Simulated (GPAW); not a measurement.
**Li K-edge XANES of Li (Lithium, Im-3m)**

What does one-electron theory with a core hole give for the Li K edge of Li (Lithium, Im-3m)?

Calculated with GPAW 26.7.0; X-ray absorption from dipole matrix elements to empty bands, plane-wave PAW PBE.

## 1. Starting point

It takes space group Im-3m (No. 229, cubic). The conventional cell has a = 3.509 Å, b = 3.509 Å, c = 3.509 Å, α = 90.00°, β = 90.00°, γ = 90.00°. Nearest to Li lie 8 Li at 3.04 Å.

## 2. Ground state of the crystal

A plain self-consistent run shows whether there is a gap, which decides the set-up of the core-hole run.

Contents of scf.py:

```python
import numpy as np
from ase import Atoms
from ase.parallel import parprint, paropen
from gpaw import GPAW, PW, FermiDirac, Mixer, MixerDif, setup_paths
from gpaw.test import gen
setup_paths.insert(0, '.')
gen('Li', name='nch1s', xcname='PBE', corehole=(1, 0, 0), write_xml=True)
from gpaw.mpi import world
world.barrier()

atoms = Atoms('Li',
    cell=[[-1.75465, 1.75465, 1.75465],
     [1.75465, -1.75465, 1.75465],
     [1.75465, 1.75465, -1.75465]],
    scaled_positions=[[0, 0, 0]],
    pbc=True)
atoms.calc = calc = GPAW(legacy_gpaw=True, mode=PW(500, force_complex_dtype=True), xc='PBE', setups={0: 'nch1s'},
    kpts={'size': (10, 10, 10), 'gamma': True}, occupations=FermiDirac(0.05),
    charge=0, mixer=Mixer(0.1, 5, 50), maxiter=150,
    convergence={'density': 0.0001, 'eigenstates': 1e-6}, txt='scf.txt')
energy = atoms.get_potential_energy() + calc.get_reference_energy()
ef = calc.get_fermi_level()
out = dict(energy=energy, fermi=ef, forces=atoms.get_forces().tolist())
parprint(f'all-electron energy {energy:.4f} eV, Fermi level {ef:.4f} eV')
ev = np.array([[calc.get_eigenvalues(k, s) for k in range(len(calc.get_ibz_k_points()))] for s in range(calc.get_number_of_spins())])
out['homo'], out['lumo'], out['counts'] = ev[ev < ef].max(), ev[ev > ef].min(), sorted(set((ev < ef).sum((0, 2)).tolist()))
out['filled'] = (ev[:, 0] < ef).sum(1).tolist()
import json
with paropen('out.json', 'w') as f:
    json.dump(out, f)
```

Started as:

```console
> OMP_NUM_THREADS=1 mpirun -n 4 gpaw python scf.py
```

Numbers of over 12 decimals in the logs are rounded to 6 here.

The log of the run:

```text
Input parameters:
  convergence: {density: 0.0001,
                eigenstates: 1e-06}
  kpts: {gamma: True,
         size: (10, 10, 10)}
  maxiter: 150
  mixer: {backend: pulay,
          beta: 0.1,
          method: separate,
          nmaxold: 5,
          weight: 50}
  mode: {ecut: 500.0,
         force_complex_dtype: True,
         name: pw}
  occupations: {fixmagmom: False,
                name: fermi-dirac,
                width: 0.05}
  setups: {0: nch1s}
  xc: PBE

Initialize ...

[... PAW data sets ...]

Reference energy: -202.787844  # eV

Spin-paired calculation

[... convergence settings ...]
Symmetries present (total): 48
  [... symmetry matrices ...]

1000 k-points: 10 x 10 x 10 Monkhorst-Pack grid + [1/20,1/20,1/20]
47 k-points in the irreducible part of the Brillouin zone
       k-points in crystal coordinates                weights
   0:     0.00000000    0.00000000    0.00000000          1/1000
   1:     0.10000000    0.00000000    0.00000000         12/1000
   2:     0.10000000    0.10000000   -0.10000000          6/1000
   3:     0.20000000    0.00000000   -0.10000000         24/1000
   4:     0.20000000    0.00000000    0.00000000         12/1000
   5:     0.20000000    0.10000000   -0.10000000         24/1000
   6:     0.20000000    0.20000000   -0.20000000          6/1000
   7:     0.30000000   -0.10000000   -0.10000000          8/1000
   8:     0.30000000    0.00000000   -0.10000000         48/1000
   9:     0.30000000    0.00000000    0.00000000         12/1000
          ...
  46:     0.50000000    0.50000000    0.50000000          1/1000

Wave functions: Plane wave expansion
  Cutoff energy: 500.000 eV
  Number of coefficients (min, max): 490, 567
  Pulay-stress correction: 0.000000 eV/Ang^3 (de/decut=0.000000)
  Using FFTW library
  Wavefunction extrapolation:
    Improved wavefunction reuse through dual PAW basis

Occupation numbers: Fermi-Dirac:
  width: 0.0500  # eV

Eigensolver
   Davidson(niter=2)

Densities:
  Coarse grid: 16*16*16 grid
  Fine grid: 32*32*32 grid
  Total Charge: 0.000000

Density mixing:
  Method: separate
  Backend: pulay
  Linear mixing parameter: 0.1
  old densities: 5
  Width of damping distribution: 1.1
  Damping of long wavelength oscillations: 50

[... Hamiltonian set-up ...]
Number of atoms: 1
Number of atomic orbitals: 4
Number of bands in calculation: 4
Number of valence electrons: 1
Bands to converge: occupied

... initialized

Initializing position-dependent things.

Density initialized from atomic densities
Creating initial wave functions:
  4 bands from LCAO basis set

       Li

Atomic positions and initial magnetic moments

Positions:
   0 Li     0.000000    0.000000    0.000000    ( 0.0000,  0.0000,  0.0000)

Unit cell:
           periodic     x           y           z      points  spacing
  1. axis:    yes   -1.754650    1.754650    1.754650    16     0.1551
  2. axis:    yes    1.754650   -1.754650    1.754650    16     0.1551
  3. axis:    yes    1.754650    1.754650   -1.754650    16     0.1551

  Lengths:   3.039143   3.039143   3.039143
  Angles:  109.471221 109.471221 109.471221

Effective grid spacing dv^(1/3) = 0.1741

iter:   1    -1.903021
iter:   2    -1.899780   -1.91  -1.28
iter:   3    -1.889668   -3.19  -1.29
iter:   4    -1.889469   -3.19  -1.65
iter:   5    -1.889384c  -5.54  -2.83
iter:   6    -1.889376c  -5.50  -2.46
iter:   7    -1.889376c  -7.32c -3.28
iter:   8    -1.889376c  -7.75c -3.52
iter:   9    -1.889376c  -9.32c -3.82
iter:  10    -1.889376c -10.83c -5.53c

Converged after 10 iterations.

Dipole moment: (-0.000000, -0.000000, 0.000000) |e|*Ang

Energy contributions relative to reference atoms: (reference = -202.787844)

Kinetic:         +1.502861
Potential:       -1.360898
External:        +0.000000
XC:              -2.028753
Entropy (-ST):   -0.006306
Local:           +0.000566
SIC:             +0.000000
--------------------------
Free energy:     -1.892529
Extrapolated:    -1.889376

Showing only first 2 kpts
 Kpt  Band  Eigenvalues  Occupancy
  0     0     -3.30087    2.00000
  0     1     14.14568    0.00000

  1     0     -3.11525    2.00000
  1     1     12.92255    0.00000

Fermi level: 0.21153

No gap
No difference between direct/indirect transitions

Forces in eV/Ang:
  0 Li   -0.00000    0.00000    0.00000
Scalar-relativistic atomic PBE calculation for Li (Lithium, Z=3)
Core hole in 1s state (1s occupation: 2.0)
300 radial gridpoints.
|------------------------------------------------|
|------------------------------------------------|
[... the atom generator's iteration count ...]

Energy contributions:
-------------------------
Kinetic:       +7.404214
XC:            -1.787076
Potential:    -13.069454
-------------------------
Total:         -7.452316

state      eigenvalue         ekin         rmax
-----------------------------------------------
1s^2.0 :    -1.905612     3.585908        0.361
2s^1.0 :    -0.105634     0.232398        3.134
2p^0.0 :    -0.040062     0.135543        3.841
-----------------------------------------------
(units: Bohr and Hartree)

Generating PAW setup
Kinetic energy of the core from tauc = 7.172750
Cutoffs:
rc(s)=2.000
rc(p)=2.000
rc(d)=2.000
rc(vbar)=1.800
rc(comp)=2.000
rc(nct)=2.000

Kinetic energy of the core states: 7.171816
Charge: 0.0
Core electrons: 2.0
Valence electrons: 1.0
Pseudo-core charge: 0.160290
Shape function alpha=2.500
Pseudo-electron charge 1.157039
state    eigenvalue         norm
--------------------------------
2s(1) :    -0.105634     0.996748
*s    :     0.894366
2p(0) :    -0.040062     0.995801
*p    :     0.959938
*d    :     0.000000
--------------------------------

Diagonalizing with gridspacing h=0.050

state   all-electron     PAW
-------------------------------
2s:      -0.105634    -0.105613
2p:      -0.040062    -0.039956
*d:                    0.026585
*f:                    0.060870
-------------------------------
all-electron energy -204.6772 eV, Fermi level 0.2115 eV
```

It took 3.2 s on 4 MPI ranks of Intel Xeon Platinum 8559C (Emerald Rapids), shared host; peak memory 0.15 GiB; 12 s of CPU time.

The mesh shows no gap, so the system is treated as a metal and the core electron is put at the Fermi level (neutral cell).

## 3. Spectrum without a core hole, Li atom 1

Without a hole the spectrum is the empty density of states of the right symmetry on the absorber, weighted by matrix elements. It needs only the small cell and serves as the baseline. The data set with a hole of occupation 0 only carries the core orbital.

The absorber has 8 Li at 3.04 Å and 6 Li at 3.51 Å (cube and octahedron, as in bcc, site symmetry m-3m).

Contents of xas.py:

```python
import numpy as np
from ase import Atoms
from ase.parallel import parprint, paropen
from gpaw import GPAW, PW, FermiDirac, Mixer, MixerDif, setup_paths
from gpaw.test import gen
setup_paths.insert(0, '.')
gen('Li', name='nch1s', xcname='PBE', corehole=(1, 0, 0), write_xml=True)
from gpaw.mpi import world
world.barrier()

atoms = Atoms('Li',
    cell=[[-1.75465, 1.75465, 1.75465],
     [1.75465, -1.75465, 1.75465],
     [1.75465, 1.75465, -1.75465]],
    scaled_positions=[[0, 0, 0]],
    pbc=True)
atoms.calc = calc = GPAW(legacy_gpaw=True, mode=PW(500, force_complex_dtype=True), xc='PBE', setups={0: 'nch1s'},
    kpts={'size': (14, 14, 14), 'gamma': True}, occupations=FermiDirac(0.1),
    charge=0, mixer=Mixer(0.1, 5, 50), maxiter=150,
    convergence={'density': 0.0001, 'eigenstates': 1e-6}, txt='scf.txt')
energy = atoms.get_potential_energy() + calc.get_reference_energy()
ef = calc.get_fermi_level()
out = dict(energy=energy, fermi=ef, forces=atoms.get_forces().tolist())
parprint(f'all-electron energy {energy:.4f} eV, Fermi level {ef:.4f} eV')
ev = np.array([[calc.get_eigenvalues(k, s) for k in range(len(calc.get_ibz_k_points()))] for s in range(calc.get_number_of_spins())])
out['homo'], out['lumo'], out['counts'] = ev[ev < ef].max(), ev[ev > ef].min(), sorted(set((ev < ef).sum((0, 2)).tolist()))
out['filled'] = (ev[:, 0] < ef).sum(1).tolist()

from ase.units import Ha
from gpaw.xas import dipole_matrix_elements
nb = int(calc.get_number_of_electrons() / 2) + 16
top = nb
nscf = calc.fixed_density(kpts={'size': (12, 12, 12), 'gamma': True},
    convergence={'eigenstates': 1.0}, txt='nscf.txt')
nscf.diagonalize_full_hamiltonian(nbands=nb)
cell = atoms.cell.array
ops = [cell.T @ U.T @ np.linalg.inv(cell.T) for U in nscf.wfs.kd.symmetry.op_scc]
E = np.arange(-25, 34, 0.1)
fwhm = np.interp(E, [4, 25], [0.9, 3.5])
Y, X, zero, highest = 0, 0, 1e9, 1e9
for spin in range(nscf.get_number_of_spins()):
    wfs = nscf.wfs
    mine = wfs.bd.get_slice()  # this rank's bands
    A = dipole_matrix_elements(wfs.setups[0])
    eps = np.zeros((wfs.kd.nibzkpts, nb))
    d = np.zeros((3, A.shape[1], wfs.kd.nibzkpts, nb), complex)
    for kpt in wfs.kpt_u:
        if kpt.s == spin and 0 in kpt.P_ani:
            eps[kpt.k, mine] = kpt.eps_n * Ha
            d[:, :, kpt.k, mine] = (kpt.weight * wfs.nspins / 2) ** 0.5 * np.inner(A, kpt.P_ani[0])
    world.sum(eps)
    world.sum(d)
    T = np.einsum('amkn,bmkn->abkn', d, d.conj()).real
    T = sum(np.einsum('ai,ijkn,bj->abkn', R, T, R) for R in ops) / len(ops)
    empty = eps > ef
    zero, highest = min(zero, eps[empty].min()), min(highest, eps[:, top - 1].min())
    lines = [(eps, T, empty)] if spin == 0 else lines + [(eps, T, empty)]
for eps, T, empty in lines:
    f = np.einsum('aakn->akn', T).reshape(3, -1)
    x = eps.ravel() - zero
    w = np.interp(x, E, fwhm) / 2.35482
    g = np.exp(-0.5 * ((E[:, None] - x) / w) ** 2) / (w * (2 * np.pi) ** 0.5)
    Y = Y + (f * empty.ravel()) @ g.T
    X = X + (f * ~empty.ravel()) @ g.T
out.update(E=E.round(2).tolist(), xas=Y.tolist(), xes=X.tolist(), zero=zero, valid=highest - zero, nk=len(eps), nb=nb)
for i in range(0, len(E), 10):
    parprint(f'{E[i]:7.2f}', *(f'{v:10.3e}' for v in Y[:, i]))
import json
with paropen('out.json', 'w') as f:
    json.dump(out, f)
```

Started as:

```console
> OMP_NUM_THREADS=1 mpirun -n 4 gpaw python xas.py
```

The log of the run:

```text
Input parameters:
  convergence: {density: 0.0001,
                eigenstates: 1e-06}
  kpts: {gamma: True,
         size: (14, 14, 14)}
  maxiter: 150
  mixer: {backend: pulay,
          beta: 0.1,
          method: separate,
          nmaxold: 5,
          weight: 50}
  mode: {ecut: 500.0,
         force_complex_dtype: True,
         name: pw}
  occupations: {fixmagmom: False,
                name: fermi-dirac,
[...]
*p    :     0.959938
*d    :     0.000000
--------------------------------

Diagonalizing with gridspacing h=0.050

state   all-electron     PAW
-------------------------------
2s:      -0.105634    -0.105613
2p:      -0.040062    -0.039956
*d:                    0.026585
*f:                    0.060870
-------------------------------
all-electron energy -204.6843 eV, Fermi level 0.1736 eV
[...]
32.00  1.907e-03  1.907e-03  1.907e-03
  33.00  1.807e-03  1.807e-03  1.807e-03
[key lines of the parts left out:]
Converged after 10 iterations.
Dipole moment: (0.000000, 0.000000, 0.000000) |e|*Ang
Free energy:     -1.904830
Fermi level: 0.17356
```

It took 9 s on 4 MPI ranks; peak memory 0.19 GiB; 35 s of CPU time.

The Li K spectrum, Li atom 1, no core hole (energy from the lowest empty level; intensity scaled to a mean of 1 over the first 20 eV):

```tsv
E (eV)	intensity
-2.0	0.00
-1.5	0.00
-1.0	0.01
-0.5	0.10
0.0	0.42
0.5	0.70
1.0	0.70
1.5	0.49
2.0	0.40
2.5	0.28
3.0	0.53
3.5	0.66
4.0	0.69
4.5	0.68
5.0	0.69
5.5	0.86
6.0	0.97
6.5	0.99
7.0	1.03
7.5	1.03
8.0	1.08
8.5	1.21
9.0	1.36
9.5	1.50
10.0	1.62
10.5	1.76
11.0	1.89
11.5	1.94
12.0	1.82
12.5	1.54
13.0	1.23
13.5	0.97
14.0	0.79
14.5	0.71
15.0	0.71
15.5	0.78
16.0	0.88
16.5	0.97
17.0	1.00
17.5	1.00
18.0	0.98
18.5	0.96
19.0	0.93
19.5	0.91
20.0	0.89
20.5	0.88
21.0	0.87
21.5	0.87
22.0	0.87
22.5	0.86
23.0	0.83
23.5	0.80
24.0	0.76
24.5	0.73
25.0	0.70
25.5	0.69
26.0	0.70
26.5	0.71
27.0	0.73
27.5	0.74
28.0	0.73
28.5	0.72
29.0	0.69
29.5	0.66
30.0	0.62
30.5	0.59
31.0	0.56
31.5	0.54
32.0	0.53
```

Main maxima below 24 eV (height): 0.7 eV (0.75), 4.2 eV (0.71), 11.4 eV (1.94) and 17.2 eV (1.01). A K edge sees empty p states on the absorber.

The same matrix elements for filled bands give the Li K emission of Li atom 1 (ground-state approximation; energy from the lowest empty level, largest value 1):

```tsv
E (eV)	emission
-24.00	0.00
-23.25	0.00
-22.50	0.00
-21.75	0.00
-21.00	0.00
-20.25	0.00
-19.50	0.00
-18.75	0.00
-18.00	0.00
-17.25	0.00
-16.50	0.00
-15.75	0.00
-15.00	0.00
-14.25	0.00
-13.50	0.00
-12.75	0.00
-12.00	0.00
-11.25	0.00
-10.50	0.00
-9.75	0.00
-9.00	0.00
-8.25	0.00
-7.50	0.00
-6.75	0.00
-6.00	0.00
-5.25	0.00
-4.50	0.00
-3.75	0.01
-3.00	0.10
-2.25	0.33
-1.50	0.64
-0.75	0.97
0.00	0.62
0.75	0.03
1.50	0.00
2.25	0.00
3.00	0.00
```

Emission maxima: -0.6 eV (1.00).

## 4. Supercell without a hole, the energy reference

The photon energy needs a difference of total energies, so the cell and mesh of the coming hole run are first run without a hole.

Edit scf.py of step 2 so:

```diff
@@ -10,10 +10,17 @@
 
-atoms = Atoms('Li',
-    cell=[[-1.75465, 1.75465, 1.75465],
-     [1.75465, -1.75465, 1.75465],
-     [1.75465, 1.75465, -1.75465]],
-    scaled_positions=[[0, 0, 0]],
+atoms = Atoms('Li8',
+    cell=[[-3.5093, 3.5093, 3.5093],
+     [3.5093, -3.5093, 3.5093],
+     [3.5093, 3.5093, -3.5093]],
+    scaled_positions=[[0, 0, 0],
+     [0, 0, 0.5],
+     [0, 0.5, 0],
+     [0.5, 0, 0],
+     [0, 0.5, 0.5],
+     [0.5, 0, 0.5],
+     [0.5, 0.5, 0],
+     [0.5, 0.5, 0.5]],
     pbc=True)
 atoms.calc = calc = GPAW(legacy_gpaw=True, mode=PW(500, force_complex_dtype=True), xc='PBE', setups={0: 'nch1s'},
-    kpts={'size': (10, 10, 10), 'gamma': True}, occupations=FermiDirac(0.05),
+    kpts={'size': (5, 5, 5), 'gamma': True}, occupations=FermiDirac(0.1),
     charge=0, mixer=Mixer(0.1, 5, 50), maxiter=150,
```

Started as:

```console
> OMP_NUM_THREADS=1 mpirun -n 4 gpaw python scf.py
```

The log of the run:

```text
Input parameters:
  convergence: {density: 0.0001,
                eigenstates: 1e-06}
  kpts: {gamma: True,
         size: (5, 5, 5)}
  maxiter: 150
  mixer: {backend: pulay,
          beta: 0.1,
          method: separate,
          nmaxold: 5,
          weight: 50}
  mode: {ecut: 500.0,
         force_complex_dtype: True,
         name: pw}
  occupations: {fixmagmom: False,
                name: fermi-dirac,
[...]
--------------------------------
2s(1) :    -0.105634     0.996748
*s    :     0.894366
2p(0) :    -0.040062     0.995801
*p    :     0.959938
*d    :     0.000000
--------------------------------

Diagonalizing with gridspacing h=0.050

state   all-electron     PAW
-------------------------------
2s:      -0.105634    -0.105613
2p:      -0.040062    -0.039956
*d:                    0.026585
*f:                    0.060870
-------------------------------
all-electron energy -1637.4317 eV, Fermi level 0.1922 eV
[key lines of the parts left out:]
Converged after 10 iterations.
Dipole moment: (-0.000000, -0.000000, -0.000000) |e|*Ang
Free energy:    -15.210035
Fermi level: 0.19217
```

It took 5.2 s on 4 MPI ranks; peak memory 0.2 GiB.

Reference energy: -1637.432 eV with the cores included.

[end of part 1 of 3]

[Banner, clock and machine lines of the logs are left out without a mark of their own.]

[Logs are printed without paths, hosts, clocks, repeated set-up lines and the standing remarks that a program may print on its own settings, such as how far it seeks lower states.]

[Hosts, paths, dates, database ids (printed as entryN), source tags and the programs' standing remarks are cut or masked in the printed files.]

[Lists of maxima count a maximum above −3 eV only where it reaches 4 % of the highest in the window and stands out from its surroundings by 2 % of it (1.5 % where it reaches 55 %); shoulders and weaker maxima are passed over, and of the rest the first, up to two pre-edge ones and the few strongest are named.]
